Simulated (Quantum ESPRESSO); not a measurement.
# 1T-CoCl2, 1 layer: cutoff convergence, part 2 of 4

Which setting serves for 1T-CoCl2, 1 layer? The runs below step through one kind of setting.

Quantum ESPRESSO 7.5; plane-wave DFT, PBE, SG15 norm-conserving pseudopotentials.

So far. Step 2 (Ground state: ecutwfc 90 Ry, ecutrho 360 Ry): Inside the slab this potential holds the local part of the pseudopotentials, which can be repulsive at the nuclei; only its value in the vacuum has a meaning of its own.

## 3. SCF with pw.x: ecutwfc 75 Ry, ecutrho 300 Ry

c1.in

```
&control
  prefix = 'c1'
  outdir = './out'
  pseudo_dir = './pseudo'
  calculation = 'scf'
  tprnfor = .true.
/
&system
  ibrav = 0
  nat = 3
  ntyp = 2
  ecutwfc = 75
  ecutrho = 300
  occupations = 'smearing'
  smearing = 'fd'
  degauss = 0.004
  assume_isolated = 'esm'
  esm_bc = 'bc1'
  nspin = 2
  starting_magnetization(2) = 0.5
/
&electrons
  conv_thr = 1e-07
  mixing_beta = 0.4
  electron_maxstep = 120
  mixing_mode = 'local-TF'
/
ATOMIC_SPECIES
  Cl  35.4500  Cl_ONCV_PBE-1.2.upf
  Co  58.9332  Co_ONCV_PBE-1.2.upf
CELL_PARAMETERS angstrom
  3.54000000000000 0.00000000000000 0.00000000000000
  -1.77000000000000 3.06572992939691 0.00000000000000
  0.00000000000000 0.00000000000000 18.81875671820065
ATOMIC_POSITIONS crystal
  Cl  0.666666666667 0.333333333333 -0.048322977587
  Co  0.000000000000 0.000000000000 0.000000000000
  Cl  0.333333333333 0.666666666667 0.048322977587
K_POINTS automatic
  12 12 1 0 0 0
```

Run with:

```
$ OMP_NUM_THREADS=1 mpirun -n 4 pw.x -nk 4 -in c1.in > c1.out
```

The log of the run:

```text
[banner, memory and clock lines left out]
Program PWSCF v.7.5 starts
[...]
Message from routine setup:
[...]
number of electrons       =        31.00
     number of Kohn-Sham states=           20
     kinetic-energy cutoff     =      75.0000  Ry
     charge density cutoff     =     300.0000  Ry
[...]
number of k points=    19  Fermi-Dirac smearing, width (Ry)=  0.0040
[...]
Dense  grid:   121001 G-vectors     FFT dimensions: (  40,  40, 200)
[...]
negative rho (up, down):  1.332E-04 5.340E-05
     Starting wfcs are random
[...]
negative rho (up, down):  2.183E-04 2.186E-04
[...]
estimated scf accuracy    <       0.97716423 Ry
     total magnetization       =     2.83 Bohr mag/cell
     absolute magnetization    =     2.93 Bohr mag/cell
[...]
negative rho (up, down):  2.129E-05 3.418E-04
[...]
estimated scf accuracy    <       0.34794798 Ry
     total magnetization       =     2.92 Bohr mag/cell
     absolute magnetization    =     2.92 Bohr mag/cell
[...]
negative rho (up, down):  4.448E-08 3.431E-07
[...]
estimated scf accuracy    <       0.19112446 Ry
     total magnetization       =     2.49 Bohr mag/cell
     absolute magnetization    =     2.51 Bohr mag/cell
[...]
estimated scf accuracy    <       0.06864626 Ry
     total magnetization       =     2.59 Bohr mag/cell
     absolute magnetization    =     2.61 Bohr mag/cell
[...]
estimated scf accuracy    <       0.02171671 Ry
     total magnetization       =     2.13 Bohr mag/cell
     absolute magnetization    =     2.16 Bohr mag/cell
[...]
estimated scf accuracy    <       0.02478294 Ry
     total magnetization       =     2.07 Bohr mag/cell
     absolute magnetization    =     2.11 Bohr mag/cell
[...]
estimated scf accuracy    <       0.01686458 Ry
     total magnetization       =     1.79 Bohr mag/cell
     absolute magnetization    =     1.85 Bohr mag/cell
[...]
estimated scf accuracy    <       0.01622628 Ry
     total magnetization       =     1.73 Bohr mag/cell
     absolute magnetization    =     1.80 Bohr mag/cell
[...]
estimated scf accuracy    <       0.02598814 Ry
     total magnetization       =     2.35 Bohr mag/cell
     absolute magnetization    =     2.38 Bohr mag/cell
[...]
negative rho (up, down):  1.216E-06 2.184E-06
[...]
estimated scf accuracy    <       0.01920879 Ry
     total magnetization       =     1.47 Bohr mag/cell
     absolute magnetization    =     1.55 Bohr mag/cell
[...]
negative rho (up, down):  1.494E-08 4.432E-08
[...]
estimated scf accuracy    <       0.06132951 Ry
     total magnetization       =     0.98 Bohr mag/cell
     absolute magnetization    =     1.01 Bohr mag/cell
[...]
negative rho (up, down):  7.570E-08 1.187E-07
[...]
estimated scf accuracy    <       0.05876085 Ry
     total magnetization       =     0.82 Bohr mag/cell
     absolute magnetization    =     0.87 Bohr mag/cell
[...]
negative rho (up, down):  8.306E-08 1.258E-07
[...]
estimated scf accuracy    <       0.09174925 Ry
     total magnetization       =     0.53 Bohr mag/cell
     absolute magnetization    =     0.70 Bohr mag/cell
[...]
negative rho (up, down):  1.792E-08 5.637E-10
[...]
estimated scf accuracy    <       0.03117826 Ry
     total magnetization       =     1.00 Bohr mag/cell
     absolute magnetization    =     1.02 Bohr mag/cell
[...]
negative rho (up, down):  1.038E-07 8.076E-08
[...]
estimated scf accuracy    <       0.37066404 Ry
     total magnetization       =    -0.71 Bohr mag/cell
     absolute magnetization    =     0.77 Bohr mag/cell
[...]
estimated scf accuracy    <       0.43604989 Ry
     total magnetization       =    -1.12 Bohr mag/cell
     absolute magnetization    =     1.12 Bohr mag/cell
[...]
negative rho (up, down):  7.248E-07 5.147E-07
[...]
estimated scf accuracy    <       0.35032485 Ry
     total magnetization       =    -0.79 Bohr mag/cell
     absolute magnetization    =     0.81 Bohr mag/cell
[...]
estimated scf accuracy    <       0.59389029 Ry
     total magnetization       =    -1.61 Bohr mag/cell
     absolute magnetization    =     1.61 Bohr mag/cell
[...]
estimated scf accuracy    <       0.01683566 Ry
     total magnetization       =     1.49 Bohr mag/cell
     absolute magnetization    =     1.50 Bohr mag/cell
[...]
estimated scf accuracy    <       0.02606319 Ry
     total magnetization       =     1.31 Bohr mag/cell
     absolute magnetization    =     1.33 Bohr mag/cell
[...]
estimated scf accuracy    <       0.01206332 Ry
     total magnetization       =     2.06 Bohr mag/cell
     absolute magnetization    =     2.07 Bohr mag/cell
[...]
estimated scf accuracy    <       0.00815392 Ry
     total magnetization       =     2.27 Bohr mag/cell
     absolute magnetization    =     2.28 Bohr mag/cell
[...]
estimated scf accuracy    <       0.00456498 Ry
     total magnetization       =     2.15 Bohr mag/cell
     absolute magnetization    =     2.16 Bohr mag/cell
[...]
estimated scf accuracy    <       0.00349986 Ry
     total magnetization       =     1.90 Bohr mag/cell
     absolute magnetization    =     1.93 Bohr mag/cell
[...]
estimated scf accuracy    <       0.00198675 Ry
     total magnetization       =     1.43 Bohr mag/cell
     absolute magnetization    =     1.47 Bohr mag/cell
[...]
negative rho (up, down):  1.307E-04 1.053E-04
[...]
estimated scf accuracy    <       0.01921729 Ry
     total magnetization       =     1.06 Bohr mag/cell
     absolute magnetization    =     1.09 Bohr mag/cell
[...]
negative rho (up, down):  3.655E-04 3.336E-04
[...]
estimated scf accuracy    <       0.01524038 Ry
     total magnetization       =     1.10 Bohr mag/cell
     absolute magnetization    =     1.13 Bohr mag/cell
[...]
negative rho (up, down):  1.105E-04 1.065E-04
[...]
estimated scf accuracy    <       0.02027507 Ry
     total magnetization       =     1.05 Bohr mag/cell
     absolute magnetization    =     1.08 Bohr mag/cell
[...]
negative rho (up, down):  1.670E-04 1.252E-04
[...]
estimated scf accuracy    <       0.02048007 Ry
     total magnetization       =     1.06 Bohr mag/cell
     absolute magnetization    =     1.09 Bohr mag/cell
[...]
negative rho (up, down):  1.061E-04 8.998E-05
[...]
estimated scf accuracy    <       0.01343783 Ry
     total magnetization       =     1.02 Bohr mag/cell
     absolute magnetization    =     1.05 Bohr mag/cell
[...]
negative rho (up, down):  5.578E-04 5.764E-04
[...]
estimated scf accuracy    <       0.00684949 Ry
     total magnetization       =     1.03 Bohr mag/cell
     absolute magnetization    =     1.06 Bohr mag/cell
[...]
negative rho (up, down):  1.323E-04 2.040E-04
[...]
estimated scf accuracy    <       0.01224084 Ry
     total magnetization       =     1.00 Bohr mag/cell
     absolute magnetization    =     1.02 Bohr mag/cell
[...]
negative rho (up, down):  2.991E-04 2.997E-04
[...]
estimated scf accuracy    <       0.00107421 Ry
     total magnetization       =     1.01 Bohr mag/cell
     absolute magnetization    =     1.04 Bohr mag/cell
[...]
negative rho (up, down):  6.399E-05 5.602E-05
[...]
estimated scf accuracy    <       0.00044349 Ry
     total magnetization       =     1.01 Bohr mag/cell
     absolute magnetization    =     1.04 Bohr mag/cell
[...]
negative rho (up, down):  2.851E-05 3.113E-05
[...]
estimated scf accuracy    <       0.00014129 Ry
     total magnetization       =     1.03 Bohr mag/cell
     absolute magnetization    =     1.06 Bohr mag/cell
[...]
negative rho (up, down):  6.620E-07 3.384E-07
[...]
estimated scf accuracy    <       0.00001442 Ry
     total magnetization       =     1.02 Bohr mag/cell
     absolute magnetization    =     1.06 Bohr mag/cell
[...]
negative rho (up, down):  6.975E-07 3.670E-07
[...]
estimated scf accuracy    <       0.00000614 Ry
     total magnetization       =     1.03 Bohr mag/cell
     absolute magnetization    =     1.06 Bohr mag/cell
[...]
negative rho (up, down):  1.626E-06 1.966E-06
[...]
estimated scf accuracy    <       0.00000765 Ry
     total magnetization       =     1.03 Bohr mag/cell
     absolute magnetization    =     1.06 Bohr mag/cell
[...]
negative rho (up, down):  1.524E-05 1.763E-05
[...]
estimated scf accuracy    <       0.00000425 Ry
     total magnetization       =     1.03 Bohr mag/cell
     absolute magnetization    =     1.07 Bohr mag/cell
[...]
negative rho (up, down):  1.167E-05 1.209E-05
[...]
estimated scf accuracy    <       0.00000156 Ry
     total magnetization       =     1.03 Bohr mag/cell
     absolute magnetization    =     1.07 Bohr mag/cell
[...]
negative rho (up, down):  1.062E-07 1.020E-07
[...]
estimated scf accuracy    <       0.00000062 Ry
     total magnetization       =     1.04 Bohr mag/cell
     absolute magnetization    =     1.07 Bohr mag/cell
[...]
estimated scf accuracy    <       0.00000021 Ry
     total magnetization       =     1.04 Bohr mag/cell
     absolute magnetization    =     1.07 Bohr mag/cell
[...]
estimated scf accuracy    <       0.00000016 Ry
     total magnetization       =     1.03 Bohr mag/cell
     absolute magnetization    =     1.07 Bohr mag/cell
[...]
the Fermi energy is    -5.1574 ev
!    total energy              =    -331.41338014 Ry
     estimated scf accuracy    <          3.9E-09 Ry
     smearing contrib. (-TS)   =      -0.00150149 Ry
     internal energy E=F+TS    =    -331.41187865 Ry
[...]
one-electron contribution =     342.96395371 Ry
     hartree contribution      =    -176.43110880 Ry
     xc contribution           =     -39.46595792 Ry
     ewald contribution        =    -458.47876564 Ry
     total magnetization       =     1.04 Bohr mag/cell
     absolute magnetization    =     1.07 Bohr mag/cell
     convergence has been achieved in  44 iterations
[...]
Total force =     0.184542     Total SCF correction =     0.000132
[...]
```

The job ended after 4.6 min (4 MPI ranks of Arm Neoverse V2, shared host; peak memory 0.94 GiB; 18 min of CPU time).

This step gave:

```
free energy             : -4509.1087 eV
energy at zero smearing : -4509.0985 eV
```

The program's own clock; routines nest. Time by routine:

```csv
routine,wall time (s),calls
PWSCF,275.4,1
electrons,273.3,1
c_bands,208.4,44
cegterg,182,452
h_psi,149.2,3295
fftw,136.7,71094
vloc_psi,135,3295
mix_rho,31.37,44
sum_band,22.32,44
ffts,18.69,4783
v_of_rho,9.8,45
calbec,6.97,3335
h_psi:calbec,6.83,3295
add_vuspsi,6.81,3295
```

Counted from each run's own zero (the Fermi level), the vacuum level differs from the first run's by +0 meV.

## 4. Self-consistent run: ecutwfc 60 Ry, ecutrho 240 Ry

c2.in is the input of step 3 with these lines changed:

```diff
@@ -1,3 +1,3 @@
 &control
-  prefix = 'c1'
+  prefix = 'c2'
   outdir = './out'
@@ -11,4 +11,4 @@
   ntyp = 2
-  ecutwfc = 75
-  ecutrho = 300
+  ecutwfc = 60
+  ecutrho = 240
   occupations = 'smearing'
```

Run with:

```
$ OMP_NUM_THREADS=1 mpirun -n 4 pw.x -nk 4 -in c2.in > c2.out
```

The log of the run:

```text
[banner, memory and clock lines left out]
Program PWSCF v.7.5 starts
[...]
Message from routine setup:
[...]
number of electrons       =        31.00
     number of Kohn-Sham states=           20
     kinetic-energy cutoff     =      60.0000  Ry
     charge density cutoff     =     240.0000  Ry
[...]
number of k points=    19  Fermi-Dirac smearing, width (Ry)=  0.0040
[...]
Dense  grid:    86707 G-vectors     FFT dimensions: (  36,  36, 180)
[...]
negative rho (up, down):  6.462E-05 3.430E-05
     Starting wfcs are random
[...]
negative rho (up, down):  1.352E-04 1.545E-04
[...]
estimated scf accuracy    <       0.91288797 Ry
     total magnetization       =     3.00 Bohr mag/cell
     absolute magnetization    =     3.06 Bohr mag/cell
[...]
negative rho (up, down):  7.629E-06 1.321E-04
[...]
estimated scf accuracy    <       0.34889981 Ry
     total magnetization       =     3.00 Bohr mag/cell
     absolute magnetization    =     3.00 Bohr mag/cell
[...]
estimated scf accuracy    <       0.17122919 Ry
     total magnetization       =     2.47 Bohr mag/cell
     absolute magnetization    =     2.50 Bohr mag/cell
[...]
estimated scf accuracy    <       0.02107230 Ry
     total magnetization       =     2.47 Bohr mag/cell
     absolute magnetization    =     2.50 Bohr mag/cell
[...]
estimated scf accuracy    <       0.01508600 Ry
     total magnetization       =     1.88 Bohr mag/cell
     absolute magnetization    =     1.94 Bohr mag/cell
[...]
estimated scf accuracy    <       0.01496278 Ry
     total magnetization       =     1.87 Bohr mag/cell
     absolute magnetization    =     1.92 Bohr mag/cell
[...]
estimated scf accuracy    <       0.00820435 Ry
     total magnetization       =     1.52 Bohr mag/cell
     absolute magnetization    =     1.60 Bohr mag/cell
[...]
estimated scf accuracy    <       0.00470169 Ry
     total magnetization       =     1.34 Bohr mag/cell
     absolute magnetization    =     1.42 Bohr mag/cell
[...]
estimated scf accuracy    <       0.00407802 Ry
     total magnetization       =     1.18 Bohr mag/cell
     absolute magnetization    =     1.25 Bohr mag/cell
[...]
estimated scf accuracy    <       0.00276749 Ry
     total magnetization       =     1.16 Bohr mag/cell
     absolute magnetization    =     1.22 Bohr mag/cell
[...]
estimated scf accuracy    <       0.00798724 Ry
     total magnetization       =     1.00 Bohr mag/cell
     absolute magnetization    =     1.03 Bohr mag/cell
[...]
estimated scf accuracy    <       0.00406034 Ry
     total magnetization       =     1.00 Bohr mag/cell
     absolute magnetization    =     1.03 Bohr mag/cell
[...]
negative rho (up, down):  3.074E-04 3.720E-04
[...]
estimated scf accuracy    <       0.00080635 Ry
     total magnetization       =     1.01 Bohr mag/cell
     absolute magnetization    =     1.04 Bohr mag/cell
[...]
negative rho (up, down):  2.274E-04 2.686E-04
[...]
estimated scf accuracy    <       0.00109207 Ry
     total magnetization       =     1.12 Bohr mag/cell
     absolute magnetization    =     1.16 Bohr mag/cell
[...]
negative rho (up, down):  5.506E-06 5.744E-06
[...]
estimated scf accuracy    <       0.00120883 Ry
     total magnetization       =     1.10 Bohr mag/cell
     absolute magnetization    =     1.14 Bohr mag/cell
[...]
negative rho (up, down):  1.523E-05 3.094E-05
[...]
estimated scf accuracy    <       0.00025385 Ry
     total magnetization       =     1.06 Bohr mag/cell
     absolute magnetization    =     1.10 Bohr mag/cell
[...]
negative rho (up, down):  5.185E-06 1.944E-05
[...]
estimated scf accuracy    <       0.00004600 Ry
     total magnetization       =     1.03 Bohr mag/cell
     absolute magnetization    =     1.07 Bohr mag/cell
[...]
negative rho (up, down):  3.403E-09 1.346E-06
[...]
estimated scf accuracy    <       0.00002076 Ry
     total magnetization       =     1.03 Bohr mag/cell
     absolute magnetization    =     1.07 Bohr mag/cell
[...]
negative rho (up, down):  7.402E-09 4.894E-07
[...]
estimated scf accuracy    <       0.00001894 Ry
     total magnetization       =     1.03 Bohr mag/cell
     absolute magnetization    =     1.07 Bohr mag/cell
[...]
negative rho (up, down):  9.474E-06 6.637E-06
[...]
estimated scf accuracy    <       0.00000591 Ry
     total magnetization       =     1.04 Bohr mag/cell
     absolute magnetization    =     1.07 Bohr mag/cell
[...]
negative rho (up, down):  6.940E-06 5.598E-06
[...]
estimated scf accuracy    <       0.00000205 Ry
     total magnetization       =     1.03 Bohr mag/cell
     absolute magnetization    =     1.07 Bohr mag/cell
[...]
negative rho (up, down):  1.638E-07 1.615E-07
[...]
estimated scf accuracy    <       0.00000123 Ry
     total magnetization       =     1.04 Bohr mag/cell
     absolute magnetization    =     1.07 Bohr mag/cell
[...]
estimated scf accuracy    <       0.00000019 Ry
     total magnetization       =     1.04 Bohr mag/cell
     absolute magnetization    =     1.07 Bohr mag/cell
[...]
negative rho (up, down):  1.455E-07 2.896E-07
[...]
estimated scf accuracy    <       0.00000017 Ry
     total magnetization       =     1.04 Bohr mag/cell
     absolute magnetization    =     1.07 Bohr mag/cell
[...]
the Fermi energy is    -5.1565 ev
!    total energy              =    -331.41291616 Ry
     estimated scf accuracy    <       0.00000004 Ry
     smearing contrib. (-TS)   =      -0.00149923 Ry
     internal energy E=F+TS    =    -331.41141692 Ry
[...]
one-electron contribution =     342.96246844 Ry
     hartree contribution      =    -176.42930483 Ry
     xc contribution           =     -39.46581488 Ry
     ewald contribution        =    -458.47876564 Ry
     total magnetization       =     1.04 Bohr mag/cell
     absolute magnetization    =     1.07 Bohr mag/cell
     convergence has been achieved in  25 iterations
[...]
Total force =     0.184405     Total SCF correction =     0.000021
[...]
```

Elapsed: 2.2 min, on 4 MPI ranks; peak memory 0.72 GiB; 9 min of CPU time.

Numbers from this step:

- free energy: -4509.1024 eV
- energy at zero smearing: -4509.0922 eV
- site moments: 0.0502, 0.8831, 0.0502 μB

The program's own clock; routines nest. Time by routine:

```csv
routine,wall time (s),calls
PWSCF,133.9,1
electrons,132.4,1
c_bands,107.9,25
cegterg,94.21,260
h_psi,76.09,2519
vloc_psi,68.81,2519
fftw,68.46,49270
mix_rho,10.93,25
sum_band,9.15,25
ffts,6.3,2520
v_of_rho,3.86,26
calbec,3.61,2559
h_psi:calbec,3.51,2519
add_vuspsi,3.5,2519
```

Counted from each run's own zero (the Fermi level), the vacuum level differs from the first run's by -0 meV.

(Continued in part 3 of 4.)

[Logs are printed without paths, hosts, clocks, repeated set-up lines and the standing remarks that a program may print on its own settings, such as how far it seeks lower states.]

[Hosts, paths, dates, database ids (printed as entryN), source tags and the programs' standing remarks are cut or masked in the printed files.]

[Maps of the electrostatic potential energy from the unnamed code leave out the sawtooth potential of an applied field or a dipole correction, so their vacuum need not be flat; planar profiles and work functions include it.]
